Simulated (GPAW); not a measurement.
**Work function of 2H-MoSTe monolayer at several levels**

Wanted: work functions and dipole of 2H-MoSTe monolayer, with the cost of each level. Where a layer proves gapped, the work function hangs on where the smearing puts the Fermi level, and the band edges take its place.

Method: GPAW, PAW setups; layer in a repeated cell with vacuum, relaxation of atoms and in-plane cell, in the first sound run; inputs show where later runs differ, in GPAW 26.7.0.

Report form: the programs' logs are mostly left out.

### Step 1. The structure

The cell holds 3 atoms: 1 Te, 1 Mo and 1 S. Cell: a = 3.365 Å, b = 3.365 Å, c = 19.499 Å, α = 90.0°, β = 90.0°, γ = 120.0°. Vacuum lies along c.

### Step 2. Relaxation

Forces are removed first; all later runs use this geometry.

The input, run.py:

```python
import json
import numpy as np
from ase import Atoms
from ase.filters import FrechetCellFilter
from ase.optimize import BFGS
from gpaw import GPAW, PW

slab = Atoms(
    ['Te', 'Mo', 'S'],
    positions=[
        [-0.00000, 1.94278, 8.00000],
        [0.00000, 0.00000, 9.99684],
        [-0.00000, 1.94278, 11.49935]],
    cell=[[3.365, 0.0, 0.0], [-1.6825, 2.91418, 0.0], [0.0, 0.0, 19.4994]],
    pbc=[True, True, True])

slab.calc = GPAW(mode=PW(600), xc='PBE', kpts={'size': (9, 9, 1), 'gamma': True},
                 occupations={'name': 'fermi-dirac', 'width': 0.05}, nbands='160%',
                 convergence={'density': 1e-05}, maxiter=200,
                 symmetry={'tolerance': 1e-3}, txt='slab.txt')
result = {}
# The in-plane cell is free; stress needs a cell that repeats along all three vectors
path = []
opt = BFGS(FrechetCellFilter(slab, mask=[1, 1, 0, 0, 0, 1]), maxstep=0.2)
opt.attach(lambda: path.append((slab.get_potential_energy(), slab.positions.tolist(), slab.get_forces().tolist())))
result['relaxed'] = bool(opt.run(fmax=0.02, steps=45))
result['path'] = path
result['cell'] = slab.cell.tolist()
print('in-plane lattice', slab.cell.cellpar().round(4)[[0, 1, 5]])
energy = slab.get_potential_energy()
fermi = slab.calc.get_fermi_level()
v = slab.calc.get_electrostatic_potential().mean((0, 1)) - fermi
n = slab.calc.get_pseudo_density().mean((0, 1))
L = slab.cell[2, 2]
z = np.arange(len(v)) * L / len(v)
low, high = slab.positions[:, 2].min(), slab.positions[:, 2].max()
below, above = np.interp([low - 5.8, high + 5.8], z, v)
slopes = [np.interp(x, z, np.gradient(v, z)) for x in (low - 5.8, high + 5.8)]
eps = np.array([[slab.calc.get_eigenvalues(k, s) for k in range(len(slab.calc.get_ibz_k_points()))]
                for s in range(slab.calc.get_number_of_spins())]) - fermi
top, bottom = eps[eps < 0].max(), eps[eps > 0].min()
dipole = slab.get_dipole_moment()[2]
print(f'energy {energy:.4f} eV, Fermi level {fermi:.4f} eV, dipole {dipole:.5f} e A')
print(f'potential 5.8 A off the faces, from the Fermi level: lower {below:.4f} eV, upper {above:.4f} eV')
print(f'slope of the potential there: lower {slopes[0]:.5f}, upper {slopes[1]:.5f} eV/A')
print(f'nearest levels on the mesh: {top:.4f} and {bottom:.4f} eV')
print('magnetic moment', round(slab.get_magnetic_moment(), 3))
result.update(energy=energy, fermi=fermi, dipole=dipole, below=below, above=above, slopes=slopes, edges=[top, bottom],
              z=z.tolist(), v=v.tolist(), n=n.tolist(), positions=slab.positions.tolist(),
              forces=slab.get_forces(apply_constraint=False).tolist(), moments=slab.get_magnetic_moments().tolist())
json.dump(result, open('result.json', 'w'))
```

Command:

```
$ OMP_NUM_THREADS=1 OPENBLAS_NUM_THREADS=1 python run.py
```

It took 3.7 min on 1 thread of Arm Neoverse V1, shared host; peak memory 0.32 GiB.

Numbers from this step:

```
dipole along the normal                    : -0.1119 e·Å
levels nearest the Fermi level on the mesh : -0.5102, 0.5164 eV from the Fermi level
```

The electrostatic potential energy of an electron (without an applied field's), less the Fermi level, planar mean by z:

z (Å), electrostatic potential energy of an electron (without an applied field's), less the Fermi level, planar mean (eV) and a bar from the least value:
```
      0.0        4.6 #############################
      0.5        4.6 #############################
      1.0        4.5 #############################
      1.5        4.5 #############################
      2.0        4.4 #############################
      2.5        4.4 #############################
      3.0        4.3 #############################
      3.5        4.3 #############################
      4.0        4.2 #############################
      4.5        4.1 #############################
      5.0        4.1 #############################
      5.5        4.0 #############################
      6.0        3.8 #############################
      6.5        3.1 ############################
      7.0        0.4 #########################
      7.5       -9.0 ###############
      8.0      -23.7 
      8.5      -14.3 ##########
      9.0       -4.8 ####################
      9.5      -10.9 #############
     10.0      -20.1 ####
     10.5       -9.9 ##############
     11.0       -8.3 ################
     11.5      -16.4 ########
     12.0       -2.4 ######################
     12.5        3.6 ############################
     13.0        4.9 ##############################
     13.5        5.2 ##############################
     14.0        5.2 ##############################
     14.5        5.1 ##############################
     15.0        5.1 ##############################
     15.5        5.0 ##############################
     16.0        5.0 ##############################
     16.5        4.9 ##############################
     17.0        4.9 ##############################
     17.5        4.8 ##############################
     18.0        4.8 ##############################
     18.5        4.7 ##############################
     19.0        4.7 #############################
```

The pseudo valence density, planar mean by z:

```csv
z (Å),"pseudo valence density, planar mean (e/Å³)"
0.00,0
0.52,0
1.04,0
1.57,0
2.09,0
2.61,0
3.13,2.4e-6
3.66,1.2e-5
4.18,5.0e-5
4.70,2.3e-4
5.22,0.00100
5.75,0.00447
6.27,0.0200
6.79,0.0832
7.31,0.265
7.83,0.216
8.36,0.278
8.88,0.373
9.40,0.500
9.92,1.43
10.45,0.675
10.97,0.480
11.49,0.358
12.01,0.297
12.54,0.0824
13.06,0.0160
13.58,0.00309
14.10,6.3e-4
14.62,1.4e-4
15.15,3.0e-5
15.67,7.5e-6
16.19,1.5e-6
16.71,0
17.24,0
17.76,0
18.28,0
18.80,0
19.33,0
```

The relaxation lowered the energy of the cell by 0.0631 eV (energies extrapolated to zero smearing; the optimiser's log prints free energies). The largest force left on a free atom is 0.012 eV/Å.

### Step 3. The slab's potential

The work function is the vacuum plateau of the electrostatic potential less the Fermi level; a dipole layer lets the two faces have plateaus of their own.

This step: GPAW, PAW setups; slab in vacuum (GPAW 26.7.0).

The cell differs from the one that the last finished run ended in (c 19.499 → 19.373 Å).

Edit run.py of step 2 so:

```diff
@@ -3,4 +3,2 @@
 from ase import Atoms
-from ase.filters import FrechetCellFilter
-from ase.optimize import BFGS
 from gpaw import GPAW, PW
@@ -10,21 +8,14 @@
     positions=[
-        [-0.00000, 1.94278, 8.00000],
-        [0.00000, 0.00000, 9.99684],
-        [-0.00000, 1.94278, 11.49935]],
-    cell=[[3.365, 0.0, 0.0], [-1.6825, 2.91418, 0.0], [0.0, 0.0, 19.4994]],
-    pbc=[True, True, True])
+        [0.00000, 1.94141, 8.00000],
+        [-0.00000, 0.00000, 9.89988],
+        [0.00000, 1.94141, 11.37313]],
+    cell=[[3.36262, -0.0, 0.0], [-1.68131, 2.91212, 0.0], [0.0, 0.0, 19.3731]],
+    pbc=[True, True, False])
 
-slab.calc = GPAW(mode=PW(600), xc='PBE', kpts={'size': (9, 9, 1), 'gamma': True},
+slab.calc = GPAW(mode=PW(400), xc='PBE', kpts={'size': (9, 9, 1), 'gamma': True},
                  occupations={'name': 'fermi-dirac', 'width': 0.05}, nbands='160%',
                  convergence={'density': 1e-05}, maxiter=200,
+                 poissonsolver={'dipolelayer': 'xy'},
                  symmetry={'tolerance': 1e-3}, txt='slab.txt')
 result = {}
-# The in-plane cell is free; stress needs a cell that repeats along all three vectors
-path = []
-opt = BFGS(FrechetCellFilter(slab, mask=[1, 1, 0, 0, 0, 1]), maxstep=0.2)
-opt.attach(lambda: path.append((slab.get_potential_energy(), slab.positions.tolist(), slab.get_forces().tolist())))
-result['relaxed'] = bool(opt.run(fmax=0.02, steps=45))
-result['path'] = path
-result['cell'] = slab.cell.tolist()
-print('in-plane lattice', slab.cell.cellpar().round(4)[[0, 1, 5]])
 energy = slab.get_potential_energy()
```

Elapsed: 16 s, on 1 thread; peak memory 0.18 GiB.

Numbers from this step:

* dipole along the normal: -0.07943 e·Å
* levels nearest the Fermi level on the mesh: -0.5025, 0.5108 eV from the Fermi level
* upper work function: 5.368 eV
* lower work function: 3.906 eV
* upper ionisation energy: 5.871 eV

The electrostatic potential energy of an electron (without an applied field's), less the Fermi level, planar mean by z:

```csv
z (Å),"electrostatic potential energy of an electron (without an applied field's), less the Fermi level, planar mean (eV)"
0.0,4.64
0.5,3.91
1.0,3.91
1.5,3.91
2.0,3.91
2.5,3.91
3.0,3.91
3.5,3.91
4.0,3.91
4.5,3.90
5.0,3.89
5.5,3.84
6.0,3.64
6.5,2.81
7.0,-0.456
7.5,-11.4
8.0,-24.0
8.5,-12.0
9.0,-4.75
9.5,-12.8
10.0,-19.5
10.5,-8.51
11.0,-9.75
11.5,-15.0
12.0,-0.930
12.5,4.03
13.0,5.09
13.5,5.31
14.0,5.36
14.5,5.37
15.0,5.37
15.5,5.37
16.0,5.37
16.5,5.37
17.0,5.37
17.5,5.37
18.0,5.37
18.5,5.37
19.0,5.30
```

The pseudo valence density, planar mean by z:

```csv
z (Å),"pseudo valence density, planar mean (e/Å³)"
0.00,0
0.65,0
1.29,0
1.94,0
2.58,0
3.23,4.8e-6
3.87,2.9e-5
4.52,1.8e-4
5.38,0.00202
6.03,0.0126
6.67,0.0748
7.32,0.297
7.96,0.112
8.61,0.397
9.26,0.442
9.90,1.45
10.55,0.519
11.19,0.431
11.84,0.340
12.48,0.0762
13.13,0.00987
13.78,0.00130
14.64,9.9e-5
15.28,1.4e-5
15.93,3.4e-6
16.57,0
17.22,0
17.87,0
18.51,0
19.16,0
```

The layer is gapped, so the Fermi level lies somewhere inside the gap, set by smearing and numerics, and these work functions are no property of the material; the band edges below the vacuum level are. The potential is flat to 2.8e-5 eV/Å where it is read, so the vacuum is wide enough.

### Step 4. OptPBE vdW: xc = "optPBE-vdW"

The same geometry under optPBE-vdW, to see how far the functional moves the levels against the vacuum (the van der Waals functionals take revPBE setups).

Edit run.py of step 3 so:

```diff
@@ -14,3 +14,3 @@
 
-slab.calc = GPAW(mode=PW(400), xc='PBE', kpts={'size': (9, 9, 1), 'gamma': True},
+slab.calc = GPAW(mode=PW(400), xc='optPBE-vdW', kpts={'size': (9, 9, 1), 'gamma': True},
                  occupations={'name': 'fermi-dirac', 'width': 0.05}, nbands='160%',
```

The job ended after 23 s (1 thread; peak memory 0.3 GiB).

Numbers from this step:

```
dipole along the normal                    : -0.08129 e·Å
levels nearest the Fermi level on the mesh : -0.5075, 0.5082 eV from the Fermi level
upper work function                        : 5.620 eV
lower work function                        : 4.123 eV
upper ionisation energy                    : 6.128 eV
```

The electrostatic potential energy of an electron (without an applied field's), less the Fermi level, planar mean by z:

```csv
z (Å),"electrostatic potential energy of an electron (without an applied field's), less the Fermi level, planar mean (eV)"
0.0,4.87
0.5,4.12
1.0,4.12
1.5,4.12
2.0,4.12
2.5,4.12
3.0,4.12
3.5,4.12
4.0,4.12
4.5,4.12
5.0,4.10
5.5,4.04
6.0,3.82
6.5,2.94
7.0,-0.381
7.5,-11.4
8.0,-23.9
8.5,-12.0
9.0,-4.76
9.5,-12.8
10.0,-19.5
10.5,-8.47
11.0,-9.70
11.5,-14.9
12.0,-0.824
12.5,4.19
13.0,5.30
13.5,5.54
14.0,5.60
14.5,5.62
15.0,5.62
15.5,5.62
16.0,5.62
16.5,5.62
17.0,5.62
17.5,5.62
18.0,5.62
18.5,5.62
19.0,5.55
```

The pseudo valence density, planar mean by z:

```csv
z (Å),"pseudo valence density, planar mean (e/Å³)"
0.00,0
0.65,0
1.29,0
1.94,0
2.58,1.5e-6
3.23,7.2e-6
3.87,4.3e-5
4.52,2.4e-4
5.38,0.00228
6.03,0.0131
6.67,0.0749
7.32,0.296
7.96,0.112
8.61,0.396
9.26,0.441
9.90,1.45
10.55,0.518
11.19,0.431
11.84,0.339
12.48,0.0765
13.13,0.0104
13.78,0.00151
14.64,1.4e-4
15.28,2.1e-5
15.93,4.6e-6
16.57,0
17.22,0
17.87,0
18.51,0
19.16,0
```

Force by atom:

```csv
atom,x (eV/Å),y (eV/Å),z (eV/Å),size
Te1,0.000,0.000,-0.305,0.305
Mo2,0.000,0.000,-0.042,0.042
S3,0.000,0.000,0.347,0.347
```

The highest filled level lies 0.507 eV under the Fermi level, so the ionisation energy from the upper face is 5.620 + 0.507 = 6.128 eV, against 5.871 eV in the base run.

### Step 5. Self-consistent run: xc = "RPBE"

The same geometry under RPBE, to see how far the functional moves the levels against the vacuum.

Edit run.py of step 4 so:

```diff
@@ -14,3 +14,3 @@
 
-slab.calc = GPAW(mode=PW(400), xc='optPBE-vdW', kpts={'size': (9, 9, 1), 'gamma': True},
+slab.calc = GPAW(mode=PW(400), xc='RPBE', kpts={'size': (9, 9, 1), 'gamma': True},
                  occupations={'name': 'fermi-dirac', 'width': 0.05}, nbands='160%',
```

It took 15 s on 1 thread; peak memory 0.18 GiB.

This step gave:

| Property | Result |
| --- | --- |
| dipole along the normal | -0.08073 e·Å |
| levels nearest the Fermi level on the mesh | -0.5052, 0.5139 eV from the Fermi level |
| upper work function | 5.284 eV |
| lower work function | 3.798 eV |
| upper ionisation energy | 5.790 eV |

The highest filled level lies 0.505 eV under the Fermi level, so the ionisation energy from the upper face is 5.284 + 0.505 = 5.790 eV, against 5.871 eV in the base run.

### Step 6. Self-consistent run: xc = "vdW-DF2"

The same geometry under vdW-DF2, to see how far the functional moves the levels against the vacuum (the van der Waals functionals take revPBE setups).

Edit run.py of step 5 so:

```diff
@@ -14,3 +14,3 @@
 
-slab.calc = GPAW(mode=PW(400), xc='RPBE', kpts={'size': (9, 9, 1), 'gamma': True},
+slab.calc = GPAW(mode=PW(400), xc='vdW-DF2', kpts={'size': (9, 9, 1), 'gamma': True},
                  occupations={'name': 'fermi-dirac', 'width': 0.05}, nbands='160%',
```

Run time: 24 s. Hardware: 1 thread; peak memory 0.3 GiB.

This step gave:

```yaml
dipole_along_the_normal: -0.08369 e·Å
levels_nearest_the_fermi_level_on_the_mesh: -0.5174, 0.5125 eV from the Fermi level
upper_work_function: 5.768 eV
lower_work_function: 4.227 eV
upper_ionisation_energy: 6.286 eV
```

The electrostatic potential energy of an electron (without an applied field's), less the Fermi level, planar mean by z:

```csv
z (Å),"electrostatic potential energy of an electron (without an applied field's), less the Fermi level, planar mean (eV)"
0.0,5.00
0.5,4.23
1.0,4.23
1.5,4.23
2.0,4.23
2.5,4.23
3.0,4.23
3.5,4.23
4.0,4.22
4.5,4.22
5.0,4.20
5.5,4.14
6.0,3.89
6.5,2.97
7.0,-0.427
7.5,-11.5
8.0,-24.1
8.5,-12.2
9.0,-5.00
9.5,-13.1
10.0,-19.7
10.5,-8.63
11.0,-9.76
11.5,-14.9
12.0,-0.767
12.5,4.30
13.0,5.44
13.5,5.69
14.0,5.75
14.5,5.76
15.0,5.77
15.5,5.77
16.0,5.77
16.5,5.77
17.0,5.77
17.5,5.77
18.0,5.77
18.5,5.77
19.0,5.70
```

The highest filled level lies 0.517 eV under the Fermi level, so the ionisation energy from the upper face is 5.768 + 0.517 = 6.286 eV, against 5.871 eV in the base run.

### Step 7. Self-consistent run: xc = "revPBE"

The same geometry under revPBE, to see how far the functional moves the levels against the vacuum.

Edit run.py of step 6 so:

```diff
@@ -14,3 +14,3 @@
 
-slab.calc = GPAW(mode=PW(400), xc='vdW-DF2', kpts={'size': (9, 9, 1), 'gamma': True},
+slab.calc = GPAW(mode=PW(400), xc='revPBE', kpts={'size': (9, 9, 1), 'gamma': True},
                  occupations={'name': 'fermi-dirac', 'width': 0.05}, nbands='160%',
```

Run time: 15 s. Hardware: 1 thread; peak memory 0.18 GiB.

This step gave:

```
dipole along the normal                    : -0.08009 e·Å
levels nearest the Fermi level on the mesh : -0.5019, 0.5113 eV from the Fermi level
upper work function                        : 5.276 eV
lower work function                        : 3.801 eV
upper ionisation energy                    : 5.778 eV
```

Electrostatic potential energy of an electron (without an applied field's), less the Fermi level, planar mean against z:

```csv
z (Å),"electrostatic potential energy of an electron (without an applied field's), less the Fermi level, planar mean (eV)"
0.0,4.54
0.5,3.80
1.0,3.80
1.5,3.80
2.0,3.80
2.5,3.80
3.0,3.80
3.5,3.80
4.0,3.80
4.5,3.80
5.0,3.79
5.5,3.74
6.0,3.54
6.5,2.72
7.0,-0.532
7.5,-11.5
8.0,-24.0
8.5,-12.1
9.0,-4.81
9.5,-12.9
10.0,-19.6
10.5,-8.56
11.0,-9.81
11.5,-15.0
12.0,-0.992
12.5,3.96
13.0,5.00
13.5,5.22
14.0,5.26
14.5,5.27
15.0,5.28
15.5,5.28
16.0,5.28
16.5,5.28
17.0,5.28
17.5,5.28
18.0,5.28
18.5,5.28
19.0,5.21
```

The highest filled level lies 0.502 eV under the Fermi level, so the ionisation energy from the upper face is 5.276 + 0.502 = 5.778 eV, against 5.871 eV in the base run.

### Step 8. Self-consistent run: xc = "LDA"

The same geometry under LDA, to see how far the functional moves the levels against the vacuum.

Edit run.py of step 7 so:

```diff
@@ -14,3 +14,3 @@
 
-slab.calc = GPAW(mode=PW(400), xc='revPBE', kpts={'size': (9, 9, 1), 'gamma': True},
+slab.calc = GPAW(mode=PW(400), xc='LDA', kpts={'size': (9, 9, 1), 'gamma': True},
                  occupations={'name': 'fermi-dirac', 'width': 0.05}, nbands='160%',
```

Wall time 15 s (1 thread); peak memory 0.18 GiB.

This step gave:

```
dipole along the normal                    : -0.07676 e·Å
levels nearest the Fermi level on the mesh : -0.4962, 0.5025 eV from the Fermi level
upper work function                        : 5.594 eV
lower work function                        : 4.181 eV
upper ionisation energy                    : 6.090 eV
```

The electrostatic potential energy of an electron (without an applied field's), less the Fermi level, planar mean by z:

z (Å), electrostatic potential energy of an electron (without an applied field's), less the Fermi level, planar mean (eV) and a bar from the least value:
```
      0.0        4.9 #############################
      0.5        4.2 #############################
      1.0        4.2 #############################
      1.5        4.2 #############################
      2.0        4.2 #############################
      2.5        4.2 #############################
      3.0        4.2 #############################
      3.5        4.2 #############################
      4.0        4.2 #############################
      4.5        4.2 #############################
      5.0        4.2 #############################
      5.5        4.1 ############################
      6.0        3.9 ############################
      6.5        3.1 ###########################
      7.0       -0.2 ########################
      7.5      -11.1 #############
      8.0      -23.6 
      8.5      -11.6 ############
      9.0       -4.4 ####################
      9.5      -12.6 ###########
     10.0      -19.3 ####
     10.5       -8.3 ################
     11.0       -9.5 ##############
     11.5      -14.7 #########
     12.0       -0.7 #######################
     12.5        4.2 #############################
     13.0        5.3 ##############################
     13.5        5.5 ##############################
     14.0        5.6 ##############################
     14.5        5.6 ##############################
     15.0        5.6 ##############################
     15.5        5.6 ##############################
     16.0        5.6 ##############################
     16.5        5.6 ##############################
     17.0        5.6 ##############################
     17.5        5.6 ##############################
     18.0        5.6 ##############################
     18.5        5.6 ##############################
     19.0        5.5 ##############################
```

The highest filled level lies 0.496 eV under the Fermi level, so the ionisation energy from the upper face is 5.594 + 0.496 = 6.090 eV, against 5.871 eV in the base run.

(Part 1 of 2 ends here.)

[Logs are printed without paths, hosts, clocks, repeated set-up lines and the standing remarks that a program may print on its own settings, such as how far it seeks lower states.]

[Hosts, paths, dates, database ids (printed as entryN), source tags and the programs' standing remarks are cut or masked in the printed files.]
